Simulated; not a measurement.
## Relaxing twisted h-SiC/h-AlN monolayer on bilayer, 27.80° (78 atoms)

Aim: bring twisted h-SiC/h-AlN monolayer on bilayer, 27.80° (78 atoms) to a nearby minimum of the energy and see what moves.

Main program and level: unnamed code; Kohn-Sham DFT, PBE+D3(BJ), PAW (set soft_2), plane waves.

Report form: the programs' logs are mostly left out.

## 1. The structure

The cell holds 78 atoms: 26 Si, 26 C, 13 Al and 13 N. Its edges and angles: a = 11.231 Å, b = 11.231 Å, c = 18.580 Å, α = 90.0°, β = 90.0°, γ = 120.0°. It derives from SiC and AlN. h-SiC (a = 3.1 Å) under h-AlN (a = 3.13 Å), monolayer on bilayer, commensurate cell of 13 unit cells a layer, twist 27.80 deg, both strained to the mean lattice constant; facing planes 3.19, 3.39 Å apart; 12 Å of vacuum; layers as built, displaced by a Gaussian of 0.01 Å. Regions: layer 1, 26 atoms (13 Si and 13 C); layer 2, 26 atoms (13 Si and 13 C); layer 3, 26 atoms (13 Al and 13 N). Vacuum lies along c.

Before any run, some limits are plain. Only the Γ point is sampled, in a cell whose shortest periodic width is 10 Å.

## 2. Single point at the start

The forces at the start show how far the geometry lies from a minimum of this functional.

input.yaml

```yaml
crystal:
  lattice:
    - [11.2313, 0.0, 0.0]
    - [-5.61565, 9.72659, 0.0]
    - [0.0, 0.0, 18.58]
  atoms:
    - { symbol: Si, position: [0.12921, 0.17975, 0.32384] }
    - { symbol: C, position: [0.17854, 0.05094, 0.32337] }
    - { symbol: Si, position: [0.20581, 0.48788, 0.32338] }
    - { symbol: C, position: [0.25726, 0.35848, 0.32316] }
    [... 68 atom lines left out ...]
    - { symbol: Al, position: [0.20442, 0.71819, 0.67627] }
    - { symbol: "N", position: [0.25516, 0.89562, 0.67709] }
    - { symbol: Al, position: [0.9732, 0.40944, 0.6778] }
    - { symbol: "N", position: [0.02478, 0.58877, 0.67675] }
    - { symbol: Al, position: [0.89894, 0.63945, 0.67646] }
    - { symbol: "N", position: [0.94972, 0.82048, 0.6773] }
kpoints:
  mp_grid: { grid: [1, 1, 1] }
hamiltonian:
  xc: pbe
  dispersion: d3bj
scf:
  occupations: { method: fixed }
output:
  forces: true
  populations: intrinsic
  dos:
    method: { smearing: { sigma: 0.08 } }
    de: 0.1
    projected:
      site_lists:
        Al: [Al]
        C: [C]
        "N": ["N"]
        Si: [Si]
        layer_1: [0, 1, 2, 3, 4, 5, 6, 7, 8, 9, 10, 11, 12, 13, 14, 15, 16, 17, 18, 19, 20, 21, 22, 23, 24, 25]
        layer_2: [26, 27, 28, 29, 30, 31, 32, 33, 34, 35, 36, 37, 38, 39, 40, 41, 42, 43, 44, 45, 46, 47, 48, 49, 50, 51]
        layer_3: [52, 53, 54, 55, 56, 57, 58, 59, 60, 61, 62, 63, 64, 65, 66, 67, 68, 69, 70, 71, 72, 73, 74, 75, 76, 77]
  eigenvalues: true
```

Launch:

```bash
$ dft run input.yaml --threads 4 --pin off --max-ram 8192MiB --backend cpu --events-out ev --progress --plain --runs-dir out
```

It took 22 s on 4 threads of Arm Neoverse V1, shared host; peak memory 1.9 GiB; 81 s of CPU time.

The run gave:

```yaml
free_energy: -35056.0828 eV
free_energy_per_atom: -449.4370 eV/atom
scf_cycles: 9
r_m_s_force_component: 0.3203 eV/Å
longest_force: 1.119 eV/Å
fermi_energy: 0.6039 eV
spacing_of_highest_filled_and_lowest_empty_level: 2.078 eV
```

The r.m.s. force component of 0.32 eV/Å sets the starting point.

Length of the force by element:

| element | coordination | atoms | mean length of the force (eV/Å) | spread | least | most |
| --- | --- | --- | --- | --- | --- | --- |
| Al | all | 13 | 0.531 | 0.253 | 0.275 | 1.05 |
| C | all | 26 | 0.516 | 0.215 | 0.147 | 1.12 |
| N | all | 13 | 0.498 | 0.19 | 0.251 | 0.884 |
| Si | all | 26 | 0.514 | 0.178 | 0.192 | 0.866 |

## 3. Relaxation

The atoms are relaxed in the fixed cell, aiming at the force tolerance of the input.

input.yaml, the sections that differ from step 2:

```yaml
output:
  forces: true
relax:
  f_tol: 0.03
  max_steps: 200
# crystal, kpoints, hamiltonian, scf: as in step 2
```

Elapsed: 1.8 min, on 4 threads; peak memory 1.8 GiB.

Step by step:

| step | energy less that of the first step (eV) | largest force component (eV/Å) |
| --- | --- | --- |
| 1 | 0.0000 | 1.0461 |
| 2 | -0.3212 | 0.5283 |
| 3 | -0.4188 | 0.3702 |
| 4 | -0.5546 | 0.1240 |
| 5 | -0.5842 | 0.2478 |
| 6 | -0.6470 | 0.5657 |
| 7 | -0.7733 | 0.7117 |
| 8 | -0.8834 | 0.8483 |
| 9 | -0.9634 | 0.8547 |
| 10 | -0.9826 | 1.9850 |
| 11 | -1.1115 | 0.0568 |
| 12 | -1.1115 | 0.0566 |
| 13 | -1.1144 | 0.0202 |

The atoms that moved most (Å):

| atom | dx | dy | dz | length |
| --- | --- | --- | --- | --- |
| N68 | 0.017 | -0.010 | -0.971 | 0.971 |
| Si29 | -0.001 | 0.008 | 0.550 | 0.550 |
| Al67 | 0.058 | -0.026 | -0.507 | 0.511 |
| Al65 | 0.024 | 0.050 | -0.492 | 0.495 |
| Al73 | -0.045 | -0.022 | -0.484 | 0.486 |
| Si11 | -0.029 | -0.011 | 0.250 | 0.252 |
| C26 | 0.006 | 0.004 | 0.250 | 0.250 |
| C8 | 0.026 | -0.014 | 0.247 | 0.249 |

The relaxation changed the energy by -14.3 meV/atom, and atoms moved by 0.21 Å r.m.s., 0.97 Å at most.

## 4. Structure statistics after relaxation

Bonds before and after, by the cutoffs listed below:

| pair | bonds before | bonds after | mean before (Å) | mean after (Å) | spread before (Å) | spread after (Å) |
| --- | --- | --- | --- | --- | --- | --- |
| C-Si | 78 | 78 | 1.799 | 1.802 | 0.013 | 0.010 |
| Al-N | 39 | 39 | 1.799 | 1.809 | 0.015 | 0.028 |

Normalised to the volume that the atoms fill. Pair distribution functions g(r), in bins of 0.2 Å:

| r (Å) | total | C-C | C-Si | C-Al | C-N | Si-Si | Si-Al |
| --- | --- | --- | --- | --- | --- | --- | --- |
| 1.70 | 1.82 | 0.00 | 6.15 | 0.00 | 0.00 | 0.00 | 0.00 |
| 1.90 | 2.51 | 0.00 | 6.80 | 0.00 | 0.00 | 0.00 | 0.00 |
| 2.10 | 0.00 | 0.00 | 0.00 | 0.00 | 0.00 | 0.00 | 0.00 |
| 2.30 | 0.00 | 0.00 | 0.00 | 0.00 | 0.00 | 0.00 | 0.00 |
| 2.50 | 0.00 | 0.00 | 0.00 | 0.00 | 0.00 | 0.00 | 0.00 |
| 2.70 | 0.00 | 0.00 | 0.00 | 0.00 | 0.00 | 0.00 | 0.00 |
| 2.90 | 0.25 | 0.00 | 0.58 | 0.37 | 0.38 | 0.00 | 0.37 |
| 3.10 | 2.88 | 8.64 | 0.18 | 0.00 | 0.00 | 8.63 | 0.00 |
| 3.30 | 0.26 | 0.00 | 0.00 | 0.30 | 0.29 | 0.85 | 0.59 |
| 3.50 | 1.91 | 3.17 | 3.67 | 0.52 | 0.81 | 2.44 | 0.54 |
| 3.70 | 0.73 | 0.25 | 1.35 | 0.92 | 0.23 | 0.00 | 0.08 |
| 3.90 | 0.27 | 0.00 | 0.00 | 0.43 | 0.64 | 0.21 | 0.98 |
| 4.10 | 0.34 | 0.00 | 0.00 | 0.56 | 0.57 | 0.00 | 0.58 |
| 4.30 | 0.65 | 0.00 | 2.12 | 0.52 | 0.52 | 0.00 | 0.18 |
| 4.50 | 0.21 | 0.00 | 0.00 | 0.32 | 0.47 | 0.31 | 0.48 |
| 4.70 | 1.93 | 1.91 | 4.81 | 0.44 | 0.29 | 1.50 | 0.30 |
| 4.90 | 0.29 | 0.00 | 0.00 | 0.54 | 0.41 | 0.00 | 0.81 |
| 5.10 | 0.19 | 0.00 | 0.00 | 0.37 | 0.38 | 0.13 | 0.13 |
| 5.30 | 0.84 | 2.02 | 0.00 | 0.34 | 0.80 | 1.79 | 0.69 |
| 5.50 | 0.91 | 1.40 | 0.47 | 0.43 | 0.36 | 3.12 | 0.43 |
| 5.70 | 0.60 | 2.13 | 0.86 | 0.19 | 0.10 | 0.48 | 0.10 |
| 5.90 | 0.21 | 0.00 | 0.00 | 0.40 | 0.46 | 0.18 | 0.38 |
| 6.10 | 0.41 | 0.00 | 1.03 | 0.59 | 0.34 | 0.00 | 0.38 |
| 6.30 | 1.00 | 2.17 | 0.00 | 0.57 | 0.49 | 2.17 | 0.82 |
| 6.50 | 0.96 | 0.00 | 2.08 | 0.74 | 0.72 | 0.00 | 0.54 |
| 6.70 | 0.28 | 0.00 | 0.00 | 0.53 | 0.63 | 0.00 | 0.68 |
| 6.90 | 0.47 | 0.00 | 0.82 | 0.48 | 0.61 | 0.00 | 0.58 |
| 7.10 | 0.96 | 1.46 | 1.50 | 0.66 | 0.45 | 1.54 | 0.73 |

Bonds by pair of elements; cutoffs follow the first minimum of g(r), held within bounds set by covalent radii, and pairs that aren't listed don't count as bonded (cutoffs were set anew for this text, so counts can differ from the run's own analysis):

| pair A-B | cutoff (Å) | bonds | mean length (Å) | spread (Å) | shortest (Å) | B about A | A about B |
| --- | --- | --- | --- | --- | --- | --- | --- |
| C-Si | 2.23 | 78 | 1.80 | 0.01 | 1.79 | 3 | 3 |
| Si-N | 2.22 | 1 | 1.90 | 0 | 1.90 | 0.038 | 0.077 |
| Al-N | 2.33 | 39 | 1.81 | 0.028 | 1.79 | 3 | 3 |

How many atoms have how many bonded neighbours:

| element | mean | 3 | 4 |
| --- | --- | --- | --- |
| Al | 3 | 13 | 0 |
| C | 3 | 26 | 0 |
| N | 3.08 | 12 | 1 |
| Si | 3.04 | 25 | 1 |

Bond angles, per cent of each kind in bins of 5°:

| angle (°) | Si-C-Si | C-Si-C | N-Al-N | Al-N-Al |
| --- | --- | --- | --- | --- |
| 110–115 | 0.0 | 3.9 | 0.0 | 7.7 |
| 115–120 | 57.7 | 53.8 | 51.3 | 53.8 |
| 120–125 | 42.3 | 42.3 | 48.7 | 38.5 |

Bond angles (no mean is given where the spread exceeds 20°):

| angle | count | mean (°) | spread (°) |
| --- | --- | --- | --- |
| Si-C-Si | 78 | 120 | 0.6 |
| C-Si-C | 78 | 120 | 1.1 |
| N-Al-N | 39 | 120 | 1.1 |
| Al-N-Al | 39 | 119 | 2.2 |
| C-Si-N | 3 | 104 | 0 |

Bond length by coordination (bonds to H left out):

| element | coordination | atoms | mean bond length (Å) |
| --- | --- | --- | --- |
| N | 3 | 12 | 1.80 |
| N | 4 | 1 | 1.90 |
| Si | 3 | 25 | 1.8 |
| Si | 4 | 1 | 1.86 |

For some of the pairs, g(r) has its first main peak near 3.12 Å (C-C), 1.80 Å (C-Si) and 3.12 Å (Si-Si). Counting bonds as in the table, all Al atoms have 3, all C atoms have 3, 92 % of N atoms have 3 and 96 % of Si atoms have 3 bonded neighbours. The Si-C-Si angle averages 120° with a spread of 0.6°.

## 5. Single point at the relaxed geometry

The electronic structure is read at the final geometry, in a run of its own.

input.yaml

```yaml
crystal:
  lattice:
    - [11.2313, 0.0, 0.0]
    - [-5.61565, 9.72659, 0.0]
    - [0.0, 0.0, 18.58]
  atoms:
    - { symbol: Si, position: [0.12757, 0.17929, 0.33296] }
    - { symbol: C, position: [0.17936, 0.05173, 0.33048] }
    - { symbol: Si, position: [0.2059, 0.48847, 0.33637] }
    - { symbol: C, position: [0.25629, 0.359, 0.33591] }
    [... 68 atom lines left out ...]
    - { symbol: Al, position: [0.19926, 0.71594, 0.65024] }
    - { symbol: "N", position: [0.2569, 0.89393, 0.66818] }
    - { symbol: Al, position: [0.97331, 0.40899, 0.66994] }
    - { symbol: "N", position: [0.02633, 0.58876, 0.67151] }
    - { symbol: Al, position: [0.89867, 0.64142, 0.66858] }
    - { symbol: "N", position: [0.94773, 0.82057, 0.67041] }
kpoints:
  mp_grid: { grid: [1, 1, 1] }
hamiltonian:
  xc: pbe
  dispersion: d3bj
scf:
  occupations: { method: fixed }
output:
  forces: true
  populations: true
  dos:
    method: { smearing: { sigma: 0.15 } }
    de: 0.1
    projected:
      site_lists:
        Al: [Al]
        C: [C]
        "N": ["N"]
        Si: [Si]
        layer_1: [0, 1, 2, 3, 4, 5, 6, 7, 8, 9, 10, 11, 12, 13, 14, 15, 16, 17, 18, 19, 20, 21, 22, 23, 24, 25]
        layer_2: [26, 27, 28, 29, 30, 31, 32, 33, 34, 35, 36, 37, 38, 39, 40, 41, 42, 43, 44, 45, 46, 47, 48, 49, 50, 51]
        layer_3: [52, 53, 54, 55, 56, 57, 58, 59, 60, 61, 62, 63, 64, 65, 66, 67, 68, 69, 70, 71, 72, 73, 74, 75, 76, 77]
  eigenvalues: true
  write_density: true
  write_potential: true
  volumetric_format: npy
```

Elapsed: 23 s, on 4 threads; peak memory 1.9 GiB.

The program notes that the exchange-correlation potential is rough where the density is thin.

The run gave:

- free energy: -35057.1972 eV
- free energy per atom: -449.4512 eV/atom
- SCF cycles: 9
- r.m.s. force component: 0.00617 eV/Å
- longest force: 0.02529 eV/Å
- Fermi energy: 0.6624 eV
- gap (highest filled to lowest empty level): 1.953 eV
- spilling of the projection: 0.01151

Löwdin charges by element and coordination (they lack the spilled electrons, 0.046 e an atom on average):

| element | coordination | atoms | mean charge (e) | spread | least | most |
| --- | --- | --- | --- | --- | --- | --- |
| Al | all | 13 | 1.15 | 0.0066 | 1.14 | 1.16 |
| C | all | 26 | -0.988 | 0.0125 | -1.01 | -0.972 |
| N | all | 13 | -1.08 | 0.0198 | -1.09 | -1.01 |
| N | 3 | 12 | -1.08 | 0.0049 | -1.09 | -1.07 |
| N | 4 | 1 | -1.01 | 0 | -1.01 | -1.01 |
| Si | all | 26 | 1.09 | 0.0281 | 1.05 | 1.16 |
| Si | 3 | 25 | 1.08 | 0.025 | 1.05 | 1.12 |
| Si | 4 | 1 | 1.16 | 0 | 1.16 | 1.16 |

By region:

| region | atoms | mean length of the force (eV/Å) |
| --- | --- | --- |
| layer 1 | 26 | 0.005 |
| layer 2 | 26 | 0.007 |
| layer 3 | 26 | 0.016 |

States in the cell by windows of 1 eV, zero at the Fermi level; the larger projections on atomic orbitals stand beside the total:

| from (eV) | to (eV) | total | layer 1 | C p | layer 2 | layer 3 | Si p | N p |
| --- | --- | --- | --- | --- | --- | --- | --- | --- |
| -16 | -15 | 1.7 | 0.0 | 0.0 | 0.3 | 1.4 | 0.1 | 0.0 |
| -15 | -14 | 3.3 | 1.6 | 0.0 | 0.4 | 1.2 | 0.1 | 0.0 |
| -14 | -13 | 24.8 | 9.4 | 0.7 | 3.4 | 11.9 | 2.6 | 0.1 |
| -13 | -12 | 23.9 | 2.8 | 0.7 | 9.6 | 11.4 | 2.6 | 0.0 |
| -12 | -11 | 12.3 | 11.2 | 0.4 | 1.0 | 0.0 | 4.0 | 0.0 |
| -11 | -10 | 12.0 | 0.7 | 0.3 | 11.2 | 0.1 | 4.0 | 0.0 |
| -10 | -9 | 0.0 | 0.0 | 0.0 | 0.0 | 0.0 | 0.0 | 0.0 |
| -9 | -8 | 10.6 | 9.7 | 5.5 | 0.9 | 0.0 | 1.4 | 0.0 |
| -8 | -7 | 13.4 | 2.3 | 6.7 | 10.7 | 0.3 | 1.7 | 0.2 |
| -7 | -6 | 0.0 | 0.0 | 0.0 | 0.0 | 0.0 | 0.0 | 0.0 |
| -6 | -5 | 25.0 | 12.5 | 9.8 | 5.8 | 6.5 | 4.0 | 4.4 |
| -5 | -4 | 40.1 | 14.6 | 17.3 | 16.0 | 9.2 | 9.8 | 6.2 |
| -4 | -3 | 36.7 | 15.6 | 15.7 | 9.5 | 11.2 | 8.6 | 8.2 |
| -3 | -2 | 34.8 | 5.4 | 12.6 | 12.8 | 16.3 | 5.2 | 12.1 |
| -2 | -1 | 40.9 | 11.5 | 15.7 | 9.3 | 19.4 | 4.9 | 16.6 |
| -1 | 0 | 30.6 | 4.7 | 13.1 | 11.5 | 13.5 | 3.1 | 12.1 |
| 0 | 1 | 1.8 | 0.2 | 0.9 | 0.8 | 0.7 | 0.1 | 0.7 |
| 1 | 2 | 6.2 | 4.4 | 1.2 | 1.1 | 0.3 | 4.2 | 0.1 |
| 2 | 3 | 13.8 | 6.2 | 2.1 | 4.6 | 1.8 | 7.9 | 0.2 |
| 3 | 4 | 20.2 | 7.6 | 3.1 | 6.6 | 2.0 | 7.0 | 0.4 |
| 4 | 5 | 42.9 | 17.6 | 6.9 | 8.4 | 8.1 | 9.3 | 1.2 |

With fixed occupations the program's Fermi level is the highest filled level; weight inside the gap is the broadening of levels at its edges.

The levels nearest the highest filled one (over half full), pooled over k-points and spins:

| level less the highest filled one (eV) | occupation |
| --- | --- |
| -0.476 | 2 |
| -0.222 | 2 |
| -0.221 | 2 |
| -0.0805 | 2 |
| -0.0797 | 2 |
| 0 | 2 |
| 1.95 | 0 |
| 1.95 | 0 |
| 2.00 | 0 |
| 2.01 | 0 |
| 2.01 | 0 |
| 2.12 | 0 |

Planar average of the electrostatic potential energy along the normal, with the Fermi level as zero, after a running mean with a triangular window 4 Å wide at its base:

| height (Å) | potential energy (eV) |
| --- | --- |
| 0.0 | 4.93 |
| 0.6 | 4.90 |
| 1.0 | 4.88 |
| 1.6 | 4.84 |
| 2.1 | 4.81 |
| 2.7 | 4.76 |
| 3.1 | 4.67 |
| 3.7 | 4.20 |
| 4.2 | 3.00 |
| 4.8 | -0.20 |
| 5.2 | -3.15 |
| 5.8 | -6.61 |
| 6.4 | -7.49 |
| 6.8 | -6.18 |
| 7.4 | -4.58 |
| 7.9 | -4.38 |
| 8.5 | -5.53 |
| 8.9 | -6.84 |
| 9.5 | -6.50 |
| 10.0 | -4.65 |
| 10.6 | -2.32 |
| 11.0 | -1.56 |
| 11.6 | -2.21 |
| 12.0 | -3.20 |
| 12.6 | -3.23 |
| 13.2 | -1.18 |
| 13.7 | 0.87 |
| 14.3 | 3.29 |
| 14.7 | 4.43 |
| 15.3 | 4.97 |
| 15.8 | 5.04 |
| 16.4 | 5.04 |
| 16.8 | 5.02 |
| 17.4 | 4.99 |
| 17.8 | 4.97 |
| 18.4 | 4.94 |

Electrostatic potential energy in the cb plane at fractional x = 0.199, with atoms of C and Si and N and Al within 0.2 Å of it. With pseudopotentials it is smooth inside the atoms' cores, unlike the true potential.

Values in eV, 13 rows by 16 columns, each cell a mean:
```
  6   6   5   5   4   1   4  -9  -6   4  -9  -3   5   6   6   6
  6   6   5   5   4   2   4 -10  -7   5  -9   2   6   6   6   6
  6   6   5   5   2  -7   2  -3  -1   2  -8   3   6   6   6   6
  6   6   5   5   2  -9   2   0   0  -5  -9  -4   5   6   6   6
  6   6   5   5   4   1   4  -6 -13   0 -10   0   5   6   6   6
  6   6   5   5   1 -10   2   2  -1   4   2   4   5   6   6   6
  6   6   5   5  -7 -28  -5   4   3   2  -4   3   6   6   6   6
  6   6   5   5   0 -16   0  -2   0   2  -7   3   6   6   6   6
  6   6   5   5   3 -13   2 -18 -12   4   2   5   6   6   6   6
  6   6   5   5   1 -12   2  -5  -2   5   3   4   6   6   6   6
  6   6   5   5   0 -15   1   1   2   6  -9   0   6   6   6   6
  6   6   5   5   1 -15   2 -15 -13   5 -14  -3   6   6   6   6
  6   6   5   6   0 -19   2 -19 -17   3  -6  -1   5   6   6   6
```
Columns run along c (18.6 Å; values clipped at the 3rd and 97th percentile), rows up along b (11.2 Å). Atoms in or near the plane, at fractional coordinates: C at (0.33, 0.05), Si at (0.34, 0.49), Si at (0.49, 0.05), N at (0.67, 0.13), Al at (0.65, 0.72).

Valence density in the cb plane at fractional x = 0.199, with atoms of C and Si and N and Al within 0.2 Å of it. It is the smooth field of the valence electrons, not physical close to the nuclei.

Ten steps, logarithmic in the rise over the least value, from '0' (0.0 e/Å³) to '9' (3.3 e/Å³), each cell a mean:
```
00000000000134554224677532234443210000000000
00000000000122332224788642246664210000000000
00000000000112332224788642247875310000000000
00000000000124554324677532257875310000000000
00000000000135665333555432246664210000000000
00000000000235665423444432233443100000000000
00000000000134554323455532222222100000000000
00000000000123443223577643332232100000000000
00000000000123332223678753334321100000000000
00000000000123443223577643333321000000000000
00000000000134554322355432233221000000000000
00000000000234444322233221233332100000000000
00000000000234334322222211234543100000000000
00000000000135555322344322345654210000000000
00000000000135665433555432245654200000000000
00000000000246776434566532234443100000000000
00000000000246776434555431122322100000000000
00000000000245665423444321123332100000000000
00000000000134554322444321235554210000000000
00000000000134554323455421247886310000000000
00000000000245665323555432358997410000000000
00000000001247876434455432257986310000000000
00000000001257886434434432235664210000000000
00000000000246775334566532233443210000000000
```
Columns run along c (18.6 Å), rows up along b (11.2 Å). Atoms in or near the plane, at fractional coordinates: C at (0.33, 0.05), Si at (0.34, 0.49), Si at (0.49, 0.05), N at (0.67, 0.13), Al at (0.65, 0.72).

Mean Löwdin charges: Al +1.15, C -0.99, N -1.08, Si +1.09 e (they miss 1.2 % of the electrons, so they add up to more than the cell's charge). The potential slopes across the vacuum by 0.054 eV/Å: the slab bears a dipole, and with periodic images along the normal there is no flat vacuum level to read.

The surroundings of N68, which has 4 bonded neighbours where the commonest count for N is 3, nearest first, numbered as they follow in the input and with coordinates relative to it.

| atom | x | y | z | distance (Å) | bonds | Löwdin charge (e) |
| --- | --- | --- | --- | --- | --- | --- |
| N68 | 0.00 | 0.00 | 0.00 | 0.00 | 4 | -1.01 |
| Si29 | 0.00 | 0.00 | -1.90 | 1.90 | 4 | 1.16 |
| Al73 | -1.78 | 0.48 | 0.46 | 1.90 | 3 | 1.14 |
| Al65 | 1.31 | 1.30 | 0.46 | 1.90 | 3 | 1.14 |
| Al67 | 0.47 | -1.79 | 0.46 | 1.90 | 3 | 1.14 |
| C30 | 1.28 | -1.26 | -2.33 | 2.94 | 3 | -1.01 |
| C50 | -1.73 | -0.48 | -2.33 | 2.94 | 3 | -1.01 |
| C32 | 0.45 | 1.74 | -2.33 | 2.94 | 3 | -1.01 |
| N74 | -2.14 | 2.21 | 0.79 | 3.17 | 3 | -1.07 |
| N70 | -0.85 | -2.96 | 0.79 | 3.18 | 3 | -1.07 |
| N60 | 2.98 | 0.74 | 0.79 | 3.18 | 3 | -1.07 |
| N66 | 0.85 | 2.98 | 0.85 | 3.22 | 3 | -1.08 |
| N76 | -3.01 | -0.76 | 0.85 | 3.22 | 3 | -1.09 |
| N62 | 2.16 | -2.23 | 0.85 | 3.22 | 3 | -1.09 |

The column of bonds counts only the pairs C-Si within 2.23 Å, Si-N within 2.22 Å, Al-N within 2.33 Å; other neighbours, such as metal atoms beside each other in a compound, aren't counted, and periodic images can show an atom twice.

## 6. Another setting: basis.ecutrho_ratio = 12

Changed here: basis.ecutrho_ratio = 12.

Edit input.yaml of step 5 so:

```diff
@@ -6,3 +6,3 @@
   atoms:
-    [... the 78 atom lines of step 5 ...]
+    [... the 78 atom lines of step 2 ...]
 kpoints:
@@ -30,4 +30,3 @@
   eigenvalues: true
-  write_density: true
-  write_potential: true
-  volumetric_format: npy
+basis:
+  ecutrho_ratio: 12
```

Run time: 30 s. Hardware: 4 threads; peak memory 4.5 GiB; 1.9 min of CPU time.

Geometry and reference: those of the single point at the start.

Forces differ from those of the single point at the start by 0.005 meV/Å r.m.s., 0.0015 % of their size. It took 1.4 times the reference's time (shared host, so rough).

## 7. Results

```
energy change in the relaxation                  : -14.29 meV/atom
r.m.s. displacement                              : 0.213 Å
largest displacement                             : 0.971 Å
free energy per atom                             : -449.4512 eV/atom
r.m.s. force component                           : 0.00617 eV/Å
gap (highest filled to lowest empty level) : 1.953 eV
wall time of the 4 DFT runs                      : 3.1 min
```

**Reading.** Relaxation lowers the energy by 14.3 meV/atom and moves atoms by 0.21 Å r.m.s.; the r.m.s. force component goes from 0.32 to 0.0062 eV/Å, and the gap from 2.08 to 1.95 eV. By the final cutoffs 0 of 117 bonded pairs parted and 1 joined. From the first step to the last the energy fell by 1.114 eV, and the largest move was 0.97 Å (N68). The Al-N bonds change most in mean length: from 1.799 Å (spread 0.015) to 1.809 Å (spread 0.028). Counting bonds as in the table, all Al atoms have 3, all C atoms have 3, 92 % of N atoms have 3 and 96 % of Si atoms have 3 bonded neighbours. The highest filled and lowest empty levels differ by 1.95 eV at Γ alone; the mesh holds the band edges only if they fold onto it, so the gap at this level can be narrower or closed, while semilocal functionals tend to narrow gaps against experiment.

**Limits.** The slab bears a dipole and has periodic images along its normal, so a spurious field crosses the vacuum.

[Logs are printed without paths, hosts, clocks, repeated set-up lines and the standing remarks that a program may print on its own settings, such as how far it seeks lower states.]

[Hosts, paths, dates, database ids (printed as entryN), source tags and the programs' standing remarks are cut or masked in the printed files.]
